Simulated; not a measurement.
# The honeycomb ZnO bilayer (AB) under a gate, part 4 of 4

Aim: charge, voltage and capacitance of the honeycomb ZnO bilayer (AB) in a field-effect set-up.

Plane-wave DFT, PBE-D3(BJ), built-in PAW.

So far. Step 11 (Gated layer, added electrons -10×10¹³ per cm²): Against the uncharged case this takes -8.13 V.

## 16. A changed input: kpoints.mp_grid.shift = [0.5, 0.5, 0.0]

Another changed input: it repeats the earlier run at 1 × 10¹³ added electrons per cm² with kpoints.mp_grid.shift to [0.5, 0.5, 0.0].

File input.yaml:

```yaml
crystal:
  lattice:
    - [3.2891748326, 0.0, 0.0]
    - [-1.6445874163, 2.8485089625, 0.0]
    - [0.0, 0.0, 35.5883802729]
  atoms:
    - { symbol: O, position: [0.6666666667, 0.3333333333, 0.4622295219] }
    - { symbol: Zn, position: [0.3333333333, 0.6666666667, 0.463419883] }
    - { symbol: O, position: [0.0, 0.0, 0.5377704781] }
    - { symbol: Zn, position: [0.6666666667, 0.3333333333, 0.5357455239] }
  periodic: [true, true, false]
  symmetry: { detect: true }
total_charge: -0.009369
kpoints:
  mp_grid: { grid: [84, 84, 1], shift: [0.5, 0.5, 0.0] }
hamiltonian:
  xc: pbe
  dispersion: d3bj
scf:
  occupations: { method: fermi_dirac, width: 0.02585 }
  convergence: { dr2_threshold: 1.0e-10 }
output:
  forces: true
  eigenvalues: true
  write_potential: true
  write_density: true
  volumetric_format: npy
external_charges:
  - { charge: 0, barrier: 10, axis: 3, height: 22.638, sigma: 0.25 }
  - { charge: 0.009369, axis: 3, height: 24.138, sigma: 0.5 }
```

Launch:

```
> dft run input.yaml --threads 8 --pin off --max-ram 16384MiB --backend cpu --events-out ev --progress --plain --runs-dir out
```

Numbers of over 12 decimals in the logs are rounded to 6 here.

Log:

```text
Warning: crystal.symmetry: narrowed to the stabiliser of the k-point mesh — unitary ops 6 → 2; excluded 4 operations that carry a point of the 84×84×1 mesh (shift [0.5, 0.5, 0]) off the mesh (the run samples exactly the mesh kpoints.mp_grid names, as under crystal.symmetry.detect: false, and its converged state has the mesh's symmetry, not the crystal's; ε∞, the Born charges and the force constants of a linear response (`dielectric:` by the response, `phonons.method: dfpt`) are averaged over those of the crystal's operations that the state keeps within a tolerance, where `mesh_tensors`, `unaveraged_element` or `gamma_mean_max_change_ev_ang2` stands beside them; [rest of the remark cut]
[...]
Crystal: 4 atoms, lattice volume = 333.436 Å³
Basis set: ecut = 420 eV, 6635 PW (Γ), exchange–correlation on 48×48×480 points (8 copies of the dense FFT grid, shifted against one another)
Bands: 23, of which v1, the nominal top of the filled ones, is band 18 counted from 1 (17 counted from 0)
Symmetry: 2 space group operations
k-points: 1806 of 7056 (time reversal used)
[...]
SCF iter   1: F=—  HF=-7777.339958 eV  |F-HF|=—  |Δ(HF+E_count)|=         —  Δρ=5.98e-2  dr2=1.37e1  ethr=3.10e-3  ⟨swp⟩=15.4  Hψ=361517  notcnv=0
[...]
SCF iter  15: F=-7773.476405 eV  HF=-7773.476405 eV  |F-HF|=9.09e-11  |Δ(HF+E_count)|=  1.64e-10  Δρ=6.18e-8  dr2=9.39e-12  ethr=1.00e-12  ⟨swp⟩=9.4  Hψ=302822  notcnv=0
SCF 1 converged in 15 iterations: F = -7773.476405 eV  dr2 = 9.39e-12
[...]
SCF converged after 15 iterations
[...]
Free energy (F): -7773.476405 eV
[...]
Internal energy: -7773.476200 eV  (E = F + TS)
E sigma→0 (E₀):  -7773.476302 eV
Entropy (-TS):   -0.000204 eV (-0.051 meV/atom)
Fermi energy:    -3.647323 eV
[...]
--- Forces (eV/Å), atoms and charges each counted from 1 ---
  atom   1  O     -0.00000134     0.00000077     0.02478958
  atom   2  Zn     0.00000124    -0.00000072    -0.01786943
  atom   3  O     -0.00000115     0.00000067     0.04714664
  atom   4  Zn     0.00000125    -0.00000072    -0.05747402
  external charge   1     0.00000000     0.00000000     0.00425390
  external charge   2     0.00000000     0.00000000    -0.00084708
  max |Σ_I F_I| component, the external charges' with the atoms': 4.04e-7 eV/Å
--- Band table (eV; the first three rows and the last of 1806) ---
  k-point 0: bands = [... 14 lower, -5.3556, -5.3514, -4.8010, -4.7954, -3.7414, -1.9327, -0.1935, 0.3488, ... 1 higher]
  k-point 1: bands = [... 14 lower, -5.3755, -5.3576, -4.8249, -4.8014, -3.7113, -1.9194, -0.1869, 0.3549, ... 1 higher]
  k-point 2: bands = [... 14 lower, -5.4104, -5.3688, -4.8651, -4.8122, -3.6602, -1.8959, -0.1750, 0.3659, ... 1 higher]
  k-point 1805: bands = [... 14 lower, -7.2137, -6.5951, -6.3232, -5.6569, 0.2037, 0.7714, 1.7807, 2.5011, ... 1 higher]
```

Run time: 7 min. Hardware: 8 threads of Arm Neoverse V1, shared host; peak memory 9.1 GiB; 56 min of CPU time.

This step gave:

```yaml
energy_at_zero_smearing: -7773.4763 eV
potential_beyond_the_upper_barrier_and_gate_less_the_barrier_from_the_fermi_level: 3.616 eV
```

Force by atom:

| atom | x (eV/Å) | y (eV/Å) | z (eV/Å) | size |
| --- | --- | --- | --- | --- |
| O1 | 0.0000 | 0.0000 | 0.0248 | 0.0248 |
| Zn2 | 0.0000 | 0.0000 | -0.0179 | 0.0179 |
| O3 | 0.0000 | 0.0000 | 0.0471 | 0.0471 |
| Zn4 | 0.0000 | 0.0000 | -0.0575 | 0.0575 |

```
                                                                                quantity  this run  earlier run  difference
potential beyond the upper barrier and gate, less the barrier, from the Fermi level (eV)     3.616        3.616           0
```

Nothing in the table moves by 0.01 in its unit.

## 17. A changed input: crystal.symmetry = {"detect": false}

Another changed input: it repeats the earlier run at 1 × 10¹³ added electrons per cm² with crystal.symmetry from detect: true to detect: false.

Edit input.yaml of step 16 so:

```diff
@@ -11,6 +11,6 @@
   periodic: [true, true, false]
-  symmetry: { detect: true }
+  symmetry: { detect: false }
 total_charge: -0.009369
 kpoints:
-  mp_grid: { grid: [84, 84, 1], shift: [0.5, 0.5, 0.0] }
+  mp_grid: { grid: [84, 84, 1] }
 hamiltonian:
```

Log:

```text
[...]
Crystal: 4 atoms, lattice volume = 333.436 Å³
Basis set: ecut = 420 eV, 6635 PW (Γ), exchange–correlation on 48×48×480 points (8 copies of the dense FFT grid, shifted against one another)
Bands: 23, of which v1, the nominal top of the filled ones, is band 18 counted from 1 (17 counted from 0)
Symmetry: 1 space group operations
k-points: 3530 of 7056 (time reversal used)
[...]
SCF iter   1: F=—  HF=-7777.339916 eV  |F-HF|=—  |Δ(HF+E_count)|=         —  Δρ=5.98e-2  dr2=1.37e1  ethr=3.10e-3  ⟨swp⟩=15.4  Hψ=707417  notcnv=0
[...]
SCF iter  15: F=-7773.476407 eV  HF=-7773.476407 eV  |F-HF|=9.09e-11  |Δ(HF+E_count)|=  1.58e-10  Δρ=6.36e-8  dr2=9.97e-12  ethr=1.00e-12  ⟨swp⟩=9.3  Hψ=590980  notcnv=0
SCF 1 converged in 15 iterations: F = -7773.476407 eV  dr2 = 9.97e-12
[...]
SCF converged after 15 iterations
[...]
Free energy (F): -7773.476407 eV
[...]
Internal energy: -7773.476203 eV  (E = F + TS)
E sigma→0 (E₀):  -7773.476305 eV
Entropy (-TS):   -0.000204 eV (-0.051 meV/atom)
Fermi energy:    -3.647322 eV
[...]
--- Forces (eV/Å), atoms and charges each counted from 1 ---
  atom   1  O     -0.00000000     0.00000000     0.02478756
  atom   2  Zn     0.00000000    -0.00000000    -0.01786838
  atom   3  O      0.00000000    -0.00000000     0.04714910
  atom   4  Zn    -0.00000000     0.00000000    -0.05747551
  external charge   1     0.00000000     0.00000000     0.00425390
  external charge   2     0.00000000     0.00000000    -0.00084708
  max |Σ_I F_I| component, the external charges' with the atoms': 4.09e-7 eV/Å
--- Band table (eV; the first three rows and the last of 3530) ---
  k-point 0: bands = [... 14 lower, -5.3495, -5.3495, -4.7936, -4.7936, -3.7507, -1.9367, -0.1955, 0.3470, ... 1 higher]
  k-point 1: bands = [... 14 lower, -5.3576, -5.3520, -4.8034, -4.7960, -3.7383, -1.9313, -0.1929, 0.3494, ... 1 higher]
  k-point 2: bands = [... 14 lower, -5.3814, -5.3595, -4.8318, -4.8032, -3.7025, -1.9155, -0.1849, 0.3568, ... 1 higher]
  k-point 3529: bands = [... 14 lower, -7.2145, -6.5958, -6.3225, -5.6567, 0.2045, 0.7735, 1.7825, 2.4997, ... 1 higher]
```

It took 14 min on 8 threads; peak memory 13 GiB.

Force by atom:

```csv
atom,x (eV/Å),y (eV/Å),z (eV/Å),size
O1,0.0000,0.0000,0.0248,0.0248
Zn2,0.0000,0.0000,-0.0179,0.0179
O3,0.0000,0.0000,0.0471,0.0471
Zn4,0.0000,0.0000,-0.0575,0.0575
```

| quantity | this run | earlier run | difference |
| --- | --- | --- | --- |
| potential beyond the upper barrier and gate, less the barrier, from the Fermi level (eV) | 3.616 | 3.616 | 0 |

Nothing in the table moves by 0.01 in its unit.

## 18. Results

```json
{"gap with uncharged gates": "1.02 eV", "gate voltage at 10×10¹³ holes per cm²": "-8.13 V", "gate voltage at 10×10¹³ electrons per cm²": "+8.07 V", "total capacitance near 8×10¹³ holes per cm²": "2.09 µF/cm²"}
```

What this shows: Putting 10×10¹³ holes per cm² on the layer takes -8.13 V on the gate; how far the Fermi level moves against the bands is taken for single layers without spin and with an even electron count alone. Between the first holes and the first electrons the voltage runs over 2.59 V: the drop across the plates for that charge, plus the way of the Fermi level through the region of the 1.02 eV gap. The zero of the voltage lies where the smearing puts the uncharged Fermi level. Plates 5 Å apart would give 1.77 µF/cm² in vacuum; the computed total runs from 1.2 to 2.28 µF/cm². A value over that of the plates means that the screening charge has its centre outside the outer atoms; a low density of states works the other way. Few carriers sample few k-points, so the slopes at the lowest densities depend on the mesh and on the temperature. The gates are charged sheets behind model barriers, not atoms.

[Logs are printed without paths, hosts, clocks, repeated set-up lines and the standing remarks that a program may print on its own settings, such as how far it seeks lower states.]

[Hosts, paths, dates, database ids (printed as entryN), source tags and the programs' standing remarks are cut or masked in the printed files.]

[Maps of the electrostatic potential energy from the program leave out the sawtooth potential of an applied field or a dipole correction, so their vacuum need not be flat; planar profiles and work functions include it.]
